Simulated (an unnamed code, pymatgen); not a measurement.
# Indexing a powder pattern

The list is the powder pattern of one crystalline phase, taken with neutrons of λ = 1.909 Å. Its formula is LiZn4As3. Its calculated density is 5.24 g/cm³.

Calculated pattern (pymatgen): kinematic powder neutron diffraction, constant wavelength, bound coherent scattering lengths of natural elements, Lorentz factor 1/(sin² θ cos θ), nuclear scattering alone, isotropic B of 1.1 Å² (As), 1.45 Å² (Zn) and 2.39 Å² (Li). In this Laue class inequivalent planes fall at the same angle; a line is named by one strong member, which may differ between radiations. Listed are lines of intensity 2 or more between 0° and 80°.

| 2θ (°) | I |
| --- | --- |
| 10.488 | 29.5 |
| 21.064 | 7.7 |
| 30.947 | 52.2 |
| 31.562 | 28.5 |
| 31.826 | 34.7 |
| 33.922 | 14.1 |
| 47.633 | 79.1 |
| 50.587 | 2.0 |
| 54.383 | 5.4 |
| 54.655 | 100.0 |
| 55.820 | 6.2 |
| 56.920 | 33.2 |
| 59.224 | 5.9 |
| 60.285 | 12.1 |
| 64.142 | 12.8 |
| 64.496 | 7.2 |
| 64.650 | 53.9 |
| 65.902 | 4.3 |
| 67.398 | 12.7 |
| 71.151 | 3.1 |
| 71.868 | 4.3 |
| 75.381 | 34.5 |
| 79.081 | 7.3 |

Find the lattice, the cell and the symmetry.

A cell with hexagonal axes accounts for every line: 1/d² = 4(h² + hk + k²)/(3a²) + l²/c². Least squares over the listed lines gives 4/(3a²) = 0.077107 and 1/c² = 0.001019 Å⁻².

| 2θ (°) | 1/d² obs | hkl | 1/d² calc |
| --- | --- | --- | --- |
| 10.488 | 0.00917 | 003 | 0.00917 |
| 21.064 | 0.03667 | 006 | 0.03667 |
| 30.947 | 0.07813 | 101 | 0.07813 |
| 31.562 | 0.08118 | 012 | 0.08118 |
| 31.826 | 0.08251 | 009 | 0.08251 |
| 33.922 | 0.09341 | 104 | 0.09341 |
| 47.633 | 0.17898 | 1 0 10 | 0.17897 |
| 50.587 | 0.20037 | 0 1 11 | 0.20037 |
| 54.383 | 0.22920 | 0 0 15 | 0.22920 |
| 54.655 | 0.23132 | 110 | 0.23132 |
| 55.820 | 0.24049 | 113 | 0.24049 |
| 56.920 | 0.24926 | 1 0 13 | 0.24926 |
| 59.224 | 0.26799 | 116 | 0.26799 |
| 60.285 | 0.27677 | 0 1 14 | 0.27677 |
| 64.142 | 0.30945 | 021 | 0.30945 |
| 64.496 | 0.31250 | 202 | 0.31250 |
| 64.650 | 0.31384 | 119 | 0.31383 |
| 65.902 | 0.32473 | 024 | 0.32473 |

(The table shows the first 18 lines; the rest index alike.) Cell: a = 4.1584 Å, c = 31.3316 Å; volume 469.2 Å³.

All indices obey -h+k+l=3n, so the lattice is rhombohedrally centred (R). The space group sets no further condition on zones or rows. Absences alone leave R3, R-3, R32, R3m and R-3m; intensities must choose among them.

Z = ρV/(1.6605 M) = 5.24 × 469.2/(1.6605 × 493.34) = 3.00, so Z = 3.

The structure behind the pattern is LiZn4As3 in R-3m (no. 166):

| site | atom | x | y | z |
| --- | --- | --- | --- | --- |
| 3a | As | 0 | 0 | 0 |
| 6c | As | 0 | 0 | 0.7808 |
| 6c | Zn | 0 | 0 | 0.7016 |
| 6c | Zn | 0 | 0 | 0.9038 |
| 3b | Li | 2/3 | 1/3 | 5/6 |

The structure is made up (other elements in a known structure type) and was relaxed with DFT (PBE) in that symmetry; it need not be stable.

Run times and hardware (LiZn4As3), all on 4 threads of AMD EPYC 7R13 (Zen 3), shared host:

| program | run | level | atoms | k-mesh | cutoff | wall time |
| --- | --- | --- | --- | --- | --- | --- |
| pymatgen | neutron powder pattern | – | – | – | – | 1.3 s |
| unnamed code | cell relaxation | PBE | 8 | 8×8×8 | 420 eV | 63 s |

[A formula made up here can match a known compound.]
